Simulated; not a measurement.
# Calculated records

**linear Fe chain under tension and compression**

The cell holds 1 atom: 1 Fe. Cell: a = 7.500 Å, b = 7.500 Å, c = 2.266 Å, α = 90.0°, β = 90.0°, γ = 90.0°. Vacuum lies along a and b. The structure's axis is c.

```yaml
method: DFT PBE, plane waves, PAW; relaxation of a chain's period (and 2 further levels or steps)
program: unnamed code
settings_of_one_run: cutoff 420 eV, 1×1×33 k-mesh, Fermi-Dirac occupations, smearing width 0.05 eV, collinear spin, starting moments 3 μB
cost: 11 runs, 9.8 min in all on 4 threads of Arm Neoverse V2, shared host (the runs of this entry)
notes: The run is spin-polarised, with a total moment of 3.31 μB a cell (absolute 3.33). Values taken over the cell’s volume include its vacuum. No search over magnetic orders was made; another may lie lower. For the perfect chain only parallel moments were started; its antiparallel and spiral orders were not tested. The lead’s cell of one atom keeps the chain straight and evenly spaced; a zigzag or dimerised form may lie lower.
relaxed_cell_length: 2.266 Å
conductance_at_period_x_0p88: 5.00 G₀
conductance_at_period_x_1p0: 3.00 G₀
conductance_at_period_x_1p13: 1.94 G₀
conductance_at_period_x_1p3: 1.53 G₀
absolute_moment_at_period_x_0p88: 2.33 μB
absolute_moment_at_period_x_1p0: 3.33 μB
absolute_moment_at_period_x_1p3: 3.55 μB
```

The moment is 2.33 μB at the shortest period and 3.55 μB at the longest; it jumps by 0.89 μB between two neighbouring lengths, a change of magnetic state rather than a smooth growth. The conductance goes from 5.00 G₀ at the shortest period to 1.53 G₀ at the longest, while the magnetic state changes too.

[Logs are printed without paths, hosts, clocks, repeated set-up lines and the standing remarks that a program may print on its own settings, such as how far it seeks lower states.]

[Hosts, paths, dates, database ids (printed as entryN), source tags and the programs' standing remarks are cut or masked in the printed files.]
